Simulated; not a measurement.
**Simulated STM of Nb(211)**

Aim: Tersoff-Hamann images and vacuum spectra of Nb(211).

Calculated with an electronic-structure code; plane-wave DFT, PBE, built-in PAW, in the first sound run; inputs show where later runs differ.

### Step 1. Set-up

The cell holds 7 atoms: 7 Nb. Its edges and angles: a = 2.858 Å, b = 4.667 Å, c = 25.083 Å, α = 90.0°, β = 90.0°, γ = 90.0°. Vacuum lies along c.

### Step 2. Relaxation

The structure is relaxed first, because levels and dipoles at a surface follow the positions of the outer atoms.

Contents of input.yaml:

```yaml
crystal:
  lattice:
    - [2.85788383, 0.0, 0.0]
    - [0.0, 4.66690476, 0.0]
    - [0.0, 0.0, 25.0833161512]
  atoms:
    - { symbol: Nb, position: [0.0, 0.5, 0.338870664] }
    - { symbol: Nb, position: [0.33333333, 0.0, 0.3925804427] }
    - { symbol: Nb, position: [0.66666667, 0.5, 0.4462902213] }
    - { symbol: Nb, position: [0.0, 0.0, 0.5] }
    - { symbol: Nb, position: [0.33333333, 0.5, 0.5537097787] }
    - { symbol: Nb, position: [0.66666667, 0.0, 0.6074195573] }
    - { symbol: Nb, position: [0.0, 0.5, 0.661129336] }
kpoints:
  mp_grid: { grid: [10, 6, 1] }
hamiltonian:
  xc: pbe
scf:
  occupations: { method: fermi_dirac, width: 0.1 }
  convergence: { dr2_threshold: 1.0e-08 }
efield:
  axis: 3
  dipole_correction: true
  ramp_position: 0.97
  ramp_width: 0.06
relax:
  f_tol: 0.015
  max_steps: 90
  constraints: [{ sites: [0, 1] }]
output:
  write_potential: true
  write_density: true
  volumetric_format: npy
```

Command:

```bash
> dft run input.yaml --threads 4 --pin off --max-ram 6144MiB --backend cpu --events-out ev --progress --plain --runs-dir out
```

Numbers of over 12 decimals in the logs are rounded to 6 here.

The program printed:

```text
Engine: dft, aarch64-unknown-linux-gnu
Pseudopotentials: kind: paw
Pseudopotential: Nb, paw, valence charge 13, recommended cutoff 420 eV (normal), Nb.paw
Functional definition: PBE
  parameter kappa = 0.804
  parameter beta = 0.066725
  exchange = pbe_x(kappa = kappa, mu = beta*pi^2/3)
  correlation = pbe_c(beta = beta)
Crystal: 7 atoms, lattice volume = 334.548 Å³
Basis set: ecut = 420 eV, 6537 PW (Γ), exchange–correlation on 40×64×360 points (8 copies of the dense FFT grid, shifted against one another)
Bands: 55, of which v1, the nominal top of the filled ones, is band 46 counted from 1 (45 counted from 0)
Symmetry: 2 space group operations
k-points: 24 of 60 (time reversal used)
Non-local potential: Nb, projectors of the file, l = 0: 3, l = 1: 2, l = 2: 2, l = 3: 1
PAW form: soft (Blöchl's): semilocal exchange-correlation on the pseudo side does not see the compensation charge
PAW one-centre angular grid: Nb, 590 points (default); XC on 64 Gauss nodes
Initial density: superposition of atomic densities (neutral atoms: chi_scale 0, normalization atom), corrected by the library's trained network
Initial wavefunctions: pseudopotential atomic-orbital guess
Functional: x = pbe(κ = 0.804, μ = 0.219515), c = pbe(β = 0.066725)
SCF iter   1: F=—  HF=-31862.067218 eV  |F-HF|=—  |Δ(HF+E_count)|=         —  Δρ=7.44e-3  dr2=3.59e0  ethr=1.77e-3  p=0.000 e·Å  D=2.61e-14 V/Å  ΔV_dip=-0.00 eV  dr2_dipole=1.09e-8  V_vac-E_F(+/−)=4.08/4.07 eV  ⟨swp⟩=10.6  Hψ=6396  notcnv=0
efield: sawtooth ramp at fractional position 0.9700 (set: `efield.ramp_position`, or a place that a band, a saddle search or an elastic batch's reference lends), width 0.0600; the density the first Hamiltonian is built on has a dipole p = 0.000 e·Å; the dipole correction subtracts the counter field D = 2.61e-14 V/Å, which shifts the + side's vacuum level by -0.00 eV against the − side's; the planar-averaged density in the ramp window peaks in size at 2.7e-5 e/Å³
preconditioner: auto → LDOS  [metal: Δε(μ)=0.015 eV  Ē_g=3.089 eV  σ=0.100 eV  W_gap=0.04  n_scr=42 (ndim 8)  ℏωp=12.0 eV  f_vac=0.535  D(μ)=9.96/eV (n_scr^D=58)  β→1.0]
SCF iter   2: F=—  HF=-31861.974444 eV  |F-HF|=—  |Δ(HF+E_count)|=   9.28e-2  Δρ=2.78e-3  dr2=1.63e-1  ethr=1.77e-3  p=0.000 e·Å  D=1.91e-6 V/Å  ΔV_dip=-0.00 eV  dr2_dipole=4.32e-8  V_vac-E_F(+/−)=3.58/3.58 eV  ⟨swp⟩=2.3  Hψ=1676  notcnv=0
SCF iter   3: F=—  HF=-31861.970374 eV  |F-HF|=—  |Δ(HF+E_count)|=   4.07e-3  Δρ=7.51e-4  dr2=1.67e-2  ethr=1.79e-4  p=0.000 e·Å  D=6.76e-7 V/Å  ΔV_dip=-0.00 eV  dr2_dipole=4.99e-9  V_vac-E_F(+/−)=3.66/3.66 eV  ⟨swp⟩=1.8  Hψ=1472  notcnv=0
SCF iter   4: F=—  HF=-31861.970445 eV  |F-HF|=—  |Δ(HF+E_count)|=   7.07e-5  Δρ=1.70e-4  dr2=2.56e-4  ethr=1.84e-5  p=0.000 e·Å  D=3.80e-7 V/Å  ΔV_dip=-0.00 eV  dr2_dipole=3.93e-10  V_vac-E_F(+/−)=3.63/3.63 eV  ⟨swp⟩=1.8  Hψ=1454  notcnv=0
SCF iter   5: F=—  HF=-31861.970458 eV  |F-HF|=—  |Δ(HF+E_count)|=   1.32e-5  Δρ=5.95e-5  dr2=2.22e-5  ethr=2.81e-7  p=-0.000 e·Å  D=-8.73e-8 V/Å  ΔV_dip=0.00 eV  dr2_dipole=5.32e-12  V_vac-E_F(+/−)=3.62/3.62 eV  ⟨swp⟩=3.5  Hψ=2508  notcnv=0
SCF iter   6: F=—  HF=-31861.970519 eV  |F-HF|=—  |Δ(HF+E_count)|=   6.09e-5  Δρ=2.23e-5  dr2=4.72e-6  ethr=2.44e-8  p=-0.000 e·Å  D=-8.66e-8 V/Å  ΔV_dip=0.00 eV  dr2_dipole=1.35e-11  V_vac-E_F(+/−)=3.62/3.62 eV  ⟨swp⟩=2.2  Hψ=2270  notcnv=0
SCF iter   7: F=—  HF=-31861.970505 eV  |F-HF|=—  |Δ(HF+E_count)|=   1.41e-5  Δρ=5.72e-6  dr2=1.85e-7  ethr=5.19e-9  p=-0.000 e·Å  D=-8.44e-8 V/Å  ΔV_dip=0.00 eV  dr2_dipole=1.23e-12  V_vac-E_F(+/−)=3.62/3.62 eV  ⟨swp⟩=2.0  Hψ=1766  notcnv=0
SCF iter   8: F=—  HF=-31861.970505 eV  |F-HF|=—  |Δ(HF+E_count)|=   2.23e-7  Δρ=2.09e-6  dr2=4.39e-8  ethr=2.03e-10  p=-0.000 e·Å  D=-4.03e-8 V/Å  ΔV_dip=0.00 eV  dr2_dipole=4.40e-14  V_vac-E_F(+/−)=3.62/3.62 eV  ⟨swp⟩=2.9  Hψ=2584  notcnv=0
SCF iter   9: F=-31861.970505 eV  HF=-31861.970505 eV  |F-HF|=2.26e-9  |Δ(HF+E_count)|=   2.46e-8  Δρ=5.89e-7  dr2=2.09e-9  ethr=1.10e-11  p=-0.000 e·Å  D=-1.02e-8 V/Å  ΔV_dip=0.00 eV  dr2_dipole=7.47e-15  V_vac-E_F(+/−)=3.62/3.62 eV  ⟨swp⟩=8.0  Hψ=9606  notcnv=0
SCF 1 converged in 9 iterations: F = -31861.970505 eV  dr2 = 2.09e-9
  greatest PAW one-centre occupation: 0.998 electrons in one spin orbital (limit 2), on the Nb atom at site 3 (counted from 0), in its partial waves of l = 0
relax step   1: F+E_penalty+E_count = -31861.97050490 eV  Δ(F+E_penalty+E_count) = +0.000e0 eV  max|allowed force component| = 9.736e-1 eV/Å  Δτ_max = 0.0000 Å  (9 SCF iters, accepted)
Initial density: handed on by an earlier stage of this run
Initial wavefunctions: those handed on with the density
iter 1 solved again at ethr=2.32e-3 eV; its pass at ethr=3.10e-3 eV (dr2=2.11e0 eV) is discarded
SCF iter   1: F=—  HF=-31862.145703 eV  |F-HF|=—  |Δ(HF+E_count)|=         —  Δρ=1.17e-2  dr2=2.29e0  ethr=2.32e-3  p=-0.000 e·Å  D=-1.27e-8 V/Å  ΔV_dip=0.00 eV  dr2_dipole=8.31e-2  V_vac-E_F(+/−)=3.65/3.65 eV  ⟨swp⟩=1.1  Hψ=4591  notcnv=0
efield: sawtooth ramp at fractional position 0.9700 (set: `efield.ramp_position`, or a place that a band, a saddle search or an elastic batch's reference lends), width 0.0600; the density the first Hamiltonian is built on has a dipole p = -0.000 e·Å; the dipole correction subtracts the counter field D = -1.27e-8 V/Å, which shifts the + side's vacuum level by +0.00 eV against the − side's; the planar-averaged density in the ramp window peaks in size at 7.3e-7 e/Å³
preconditioner: auto → LDOS  [metal: Δε(μ)=0.025 eV  Ē_g=3.097 eV  σ=0.100 eV  W_gap=0.06  n_scr=42 (ndim 8)  ℏωp=12.0 eV  f_vac=0.543  D(μ)=10.88/eV (n_scr^D=70)  β→1.0]
SCF iter   2: F=—  HF=-31862.034715 eV  |F-HF|=—  |Δ(HF+E_count)|=   1.11e-1  Δρ=3.83e-3  dr2=1.20e-1  ethr=2.32e-3  p=-0.007 e·Å  D=-3.58e-3 V/Å  ΔV_dip=0.09 eV  dr2_dipole=2.03e-3  V_vac-E_F(+/−)=3.76/3.67 eV  ⟨swp⟩=2.5  Hψ=1741  notcnv=0
SCF iter   3: F=—  HF=-31862.033548 eV  |F-HF|=—  |Δ(HF+E_count)|=   1.17e-3  Δρ=2.39e-3  dr2=5.19e-2  ethr=1.32e-4  p=-0.013 e·Å  D=-7.26e-3 V/Å  ΔV_dip=0.18 eV  dr2_dipole=9.82e-5  V_vac-E_F(+/−)=3.86/3.68 eV  ⟨swp⟩=3.0  Hψ=2655  notcnv=0
SCF iter   4: F=—  HF=-31862.023673 eV  |F-HF|=—  |Δ(HF+E_count)|=   9.88e-3  Δρ=5.19e-4  dr2=2.63e-3  ethr=5.71e-5  p=-0.014 e·Å  D=-7.35e-3 V/Å  ΔV_dip=0.18 eV  dr2_dipole=1.90e-6  V_vac-E_F(+/−)=3.85/3.67 eV  ⟨swp⟩=2.3  Hψ=2244  notcnv=0
[...]
SCF iter   7: F=—  HF=-31862.095018 eV  |F-HF|=—  |Δ(HF+E_count)|=   1.31e-5  Δρ=8.62e-6  dr2=7.12e-7  ethr=4.50e-9  p=-0.009 e·Å  D=-4.94e-3 V/Å  ΔV_dip=0.12 eV  dr2_dipole=8.81e-11  V_vac-E_F(+/−)=3.77/3.65 eV  ⟨swp⟩=2.9  Hψ=2605  notcnv=0
SCF iter   8: F=—  HF=-31862.095018 eV  |F-HF|=—  |Δ(HF+E_count)|=   3.76e-8  Δρ=3.05e-6  dr2=1.36e-7  ethr=7.83e-10  p=-0.009 e·Å  D=-4.99e-3 V/Å  ΔV_dip=0.13 eV  dr2_dipole=3.90e-8  V_vac-E_F(+/−)=3.77/3.65 eV  ⟨swp⟩=2.2  Hψ=2175  notcnv=0
SCF iter   9: F=-31862.095018 eV  HF=-31862.095018 eV  |F-HF|=1.20e-8  |Δ(HF+E_count)|=   7.44e-8  Δρ=1.04e-6  dr2=9.01e-9  ethr=1.10e-11  p=-0.009 e·Å  D=-5.00e-3 V/Å  ΔV_dip=0.13 eV  dr2_dipole=1.13e-12  V_vac-E_F(+/−)=3.77/3.65 eV  ⟨swp⟩=8.3  Hψ=9832  notcnv=0
SCF 3 converged in 9 iterations: F = -31862.095018 eV  dr2 = 9.01e-9
relax step   3: F+E_penalty+E_count = -31862.09501793 eV  Δ(F+E_penalty+E_count) = -7.129e-2 eV  max|allowed force component| = 1.001e-1 eV/Å  Δτ_max = 0.1441 Å  (9 SCF iters, accepted)
[...]
relax step   4: F+E_penalty+E_count = -31862.10025630 eV  Δ(F+E_penalty+E_count) = -5.238e-3 eV  max|allowed force component| = 1.706e-2 eV/Å  Δτ_max = 0.0798 Å  (8 SCF iters, accepted)
[...]
relax step   5: F+E_penalty+E_count = -31862.10053030 eV  Δ(F+E_penalty+E_count) = -2.740e-4 eV  max|allowed force component| = 2.830e-2 eV/Å  Δτ_max = 0.0746 Å  (9 SCF iters, accepted)
SCF iter   1: F=—  HF=-31862.102419 eV  |F-HF|=—  |Δ(HF+E_count)|=         —  Δρ=1.48e-3  dr2=2.24e-2  ethr=9.42e-5  p=-0.010 e·Å  D=-5.48e-3 V/Å  ΔV_dip=0.14 eV  dr2_dipole=2.75e-3  V_vac-E_F(+/−)=3.79/3.66 eV  ⟨swp⟩=2.3  Hψ=2394  notcnv=0
efield: sawtooth ramp at fractional position 0.9700 (set: `efield.ramp_position`, or a place that a band, a saddle search or an elastic batch's reference lends), width 0.0600; the density the first Hamiltonian is built on has a dipole p = -0.010 e·Å; the dipole correction subtracts the counter field D = -5.48e-3 V/Å, which shifts the + side's vacuum level by +0.14 eV against the − side's; the planar-averaged density in the ramp window peaks in size at 5.2e-7 e/Å³
preconditioner: auto → LDOS  [metal: Δε(μ)=0.015 eV  Ē_g=3.120 eV  σ=0.100 eV  W_gap=0.04  n_scr=42 (ndim 8)  ℏωp=12.0 eV  f_vac=0.544  D(μ)=10.43/eV (n_scr^D=62)  β→1.0]
SCF iter   2: F=—  HF=-31862.101182 eV  |F-HF|=—  |Δ(HF+E_count)|=   1.24e-3  Δρ=5.23e-4  dr2=9.61e-4  ethr=2.46e-5  p=-0.009 e·Å  D=-5.03e-3 V/Å  ΔV_dip=0.13 eV  dr2_dipole=1.90e-5  V_vac-E_F(+/−)=3.78/3.65 eV  ⟨swp⟩=2.1  Hψ=2190  notcnv=0
SCF iter   3: F=—  HF=-31862.101024 eV  |F-HF|=—  |Δ(HF+E_count)|=   1.57e-4  Δρ=2.38e-4  dr2=2.36e-4  ethr=1.06e-6  p=-0.010 e·Å  D=-5.26e-3 V/Å  ΔV_dip=0.13 eV  dr2_dipole=4.75e-6  V_vac-E_F(+/−)=3.79/3.65 eV  ⟨swp⟩=2.6  Hψ=2509  notcnv=0
SCF iter   4: F=—  HF=-31862.100962 eV  |F-HF|=—  |Δ(HF+E_count)|=   6.20e-5  Δρ=6.71e-5  dr2=2.78e-5  ethr=2.60e-7  p=-0.010 e·Å  D=-5.26e-3 V/Å  ΔV_dip=0.13 eV  dr2_dipole=5.25e-7  V_vac-E_F(+/−)=3.79/3.65 eV  ⟨swp⟩=2.1  Hψ=2300  notcnv=0
SCF iter   5: F=—  HF=-31862.101017 eV  |F-HF|=—  |Δ(HF+E_count)|=   5.48e-5  Δρ=1.93e-5  dr2=4.04e-6  ethr=3.06e-8  p=-0.010 e·Å  D=-5.31e-3 V/Å  ΔV_dip=0.13 eV  dr2_dipole=5.97e-7  V_vac-E_F(+/−)=3.79/3.65 eV  ⟨swp⟩=2.1  Hψ=2250  notcnv=0
SCF iter   6: F=—  HF=-31862.101000 eV  |F-HF|=—  |Δ(HF+E_count)|=   1.74e-5  Δρ=4.36e-6  dr2=1.39e-7  ethr=4.44e-9  p=-0.010 e·Å  D=-5.31e-3 V/Å  ΔV_dip=0.13 eV  dr2_dipole=1.02e-8  V_vac-E_F(+/−)=3.79/3.65 eV  ⟨swp⟩=2.5  Hψ=2235  notcnv=0
SCF iter   7: F=—  HF=-31862.101000 eV  |F-HF|=—  |Δ(HF+E_count)|=   5.64e-8  Δρ=1.35e-6  dr2=1.46e-8  ethr=1.52e-10  p=-0.010 e·Å  D=-5.32e-3 V/Å  ΔV_dip=0.13 eV  dr2_dipole=9.38e-11  V_vac-E_F(+/−)=3.79/3.65 eV  ⟨swp⟩=2.5  Hψ=2489  notcnv=0
SCF iter   8: F=-31862.101000 eV  HF=-31862.101000 eV  |F-HF|=2.03e-9  |Δ(HF+E_count)|=   4.56e-9  Δρ=4.62e-7  dr2=1.40e-9  ethr=1.10e-11  p=-0.010 e·Å  D=-5.33e-3 V/Å  ΔV_dip=0.13 eV  dr2_dipole=4.11e-11  V_vac-E_F(+/−)=3.79/3.65 eV  ⟨swp⟩=9.7  Hψ=9141  notcnv=0
SCF 6 converged in 8 iterations: F = -31862.101000 eV  dr2 = 1.40e-9
relax step   6: F+E_penalty+E_count = -31862.10099976 eV  Δ(F+E_penalty+E_count) = -4.695e-4 eV  max|allowed force component| = 5.325e-3 eV/Å  Δτ_max = 0.0268 Å  (8 SCF iters, accepted)
NSCF: frozen V_eff on 24 k-points
the band table was solved once a step of the walk had ended and its energy, with any forces and stress, was formed, with the checks that follow a solve (6287 applications of the Hamiltonian). They found nothing against the state; the energy, forces and stress were not computed again (output.eigenvalues in the input reference)
WARN: The output density's exchange-correlation potential varies sharply where the density is thin. Do not read a vacuum level from v_tot or v_xc, or from such a field of the output density. On a cell that repeats whose density bears no net charge and no dipole along the vacuum's axis use v_es (v_loc + v_h of the components); under efield.dipole_correction with no amplitude use v_es + v_field, which holds any externa [...]
SCF converged after 8 iterations
Free energy (F): -31862.101000 eV
Harris-Foulkes:  -31862.101000 eV  (|F-HF|=2.03e-9)
Internal energy: -31861.758222 eV  (E = F + TS)
E sigma→0 (E₀):  -31861.929611 eV
Entropy (-TS):   -0.342777 eV (-48.968 meV/atom)
Fermi energy:    4.520708 eV
Dipole field:    D = -0.005336 V/Å  (p = -0.009866 e·Å, saw-weighted, corrected)
Work function:   Φ+ = 3.7881 eV   Φ− = 3.6542 eV
Levels:          The Fermi level and band energies are counted from a zero that moves with the ramp; work functions are not
--- Per-component energies (eV) ---
  E_band       = -1687.494508
  E_kinetic    = 2759.266066
  E_local      = -98420.554410  (includes V_loc(G=0)·N_el)
  E_nonlocal   = 844.356717
  E_hartree    = 47684.678064
  E_xc         = -1224.402017
  E_vxc        = -1484.706594  (∫ρ·V_xc dr)
  E_paw        = -21515.063866  (= ΣΔE_a)
  E_vpaw       = -755.190769  (= ΣTr[D̂ρ^β])
  E_aug_tail   = 0.000047  (compensation charges beyond the density's cutoff)
  E_efield     = 0.000026  (sawtooth field / dipole correction)
  E_vefield    = -0.031537  (∫n·V_field dr)
  E_ewald      = 38009.961150
  E_smearing   = -0.342777  (= −TS)
  E_closure    = -0.000000  (closes the sum)
  Σ components = -31862.101000   (vs F -31862.101000, Δ=0.00e0)
--- Forces (eV/Å), atoms counted from 1 ---
  atom   1  Nb    -0.08349859     0.00000000     0.73104370
  atom   2  Nb     0.08457920     0.00000000    -0.72708079
  atom   3  Nb     0.00036992     0.00000000     0.00218520
  atom   4  Nb    -0.00351665     0.00000000    -0.00532450
  atom   5  Nb    -0.00114874     0.00000000     0.00056376
  atom   6  Nb     0.00518633     0.00000000     0.00044980
  atom   7  Nb    -0.00194262     0.00000000    -0.00183749
  max |Σ_I F_I| component: 2.88e-5 eV/Å
--- Band table (eV; the first three rows and the last of 24) ---
  k-point 0: bands = [... 42 lower, 3.8806, 4.2500, 4.3139, 4.5387, 4.7486, 4.7521, 4.8866, 4.9996, ... 5 higher]
  k-point 1: bands = [... 42 lower, 4.1069, 4.3488, 4.4993, 4.5382, 4.6753, 4.9075, 5.1560, 5.3573, ... 5 higher]
  k-point 2: bands = [... 42 lower, 3.9907, 4.1213, 4.4871, 4.7028, 4.7137, 5.2644, 5.3804, 5.9719, ... 5 higher]
  k-point 23: bands = [... 42 lower, 4.3588, 4.4039, 4.4727, 4.5335, 5.1417, 5.8513, 5.9736, 6.0995, ... 5 higher]
--- Relaxed structure (6 steps of the walk, 6 accepted, 0 SCFs on fresh bases) ---
  F+E_penalty+E_count = -31862.10099976 eV   max|allowed force component| = 5.325e-3 eV/Å
  atoms:
    - { symbol: Nb, position: [0.0, 0.5, 0.338870664] }
    - { symbol: Nb, position: [0.333333, 0.0, 0.392580] }
    - { symbol: Nb, position: [0.675874, 0.5, 0.442099] }
    - { symbol: Nb, position: [0.018786, 0.0, 0.498085] }
    - { symbol: Nb, position: [0.367057, 0.5, 0.552334] }
    - { symbol: Nb, position: [0.703118, 0.0, 0.605416] }
    - { symbol: Nb, position: [0.064215, 0.5, 0.652462] }
```

Elapsed: 52 s, on 4 threads of Arm Neoverse V2, shared host; peak memory 0.87 GiB; 3.4 min of CPU time.

The steps of the relaxation:

```csv
step,energy less that of the first step (eV),largest force component (eV/Å)
1,0.0000,0.9736
2,-0.0532,0.6872
3,-0.1245,0.1001
4,-0.1298,0.0171
5,-0.1300,0.0283
6,-0.1305,0.0053
```

The run keeps the 2 symmetry operations that it works with, so distortions that break them were not tested.

The atoms that moved most (Å):

| atom | dx | dy | dz | length |
| --- | --- | --- | --- | --- |
| Nb7 | 0.184 | 0.000 | -0.217 | 0.285 |
| Nb6 | 0.104 | 0.000 | -0.050 | 0.116 |
| Nb3 | 0.026 | 0.000 | -0.105 | 0.108 |
| Nb5 | 0.096 | 0.000 | -0.035 | 0.102 |
| Nb4 | 0.054 | 0.000 | -0.048 | 0.072 |

This step gave:

```
energy at zero smearing        : -31861.9296 eV
work function, upper face      : 3.788 eV
work function, lower face      : 3.654 eV
dipole along the normal        : -0.009866 e·Å
step between the vacuum levels : 0.1339 eV
```

The relaxation took 6 steps and lowered the energy by 0.13 eV; the largest force on the free atoms ends at 0.0053 eV/Å.

The work function of the upper face is 3.79 eV.

(Part 1 of 3 ends here.)

[Logs are printed without paths, hosts, clocks, repeated set-up lines and the standing remarks that a program may print on its own settings, such as how far it seeks lower states.]

[Hosts, paths, dates, database ids (printed as entryN), source tags and the programs' standing remarks are cut or masked in the printed files.]
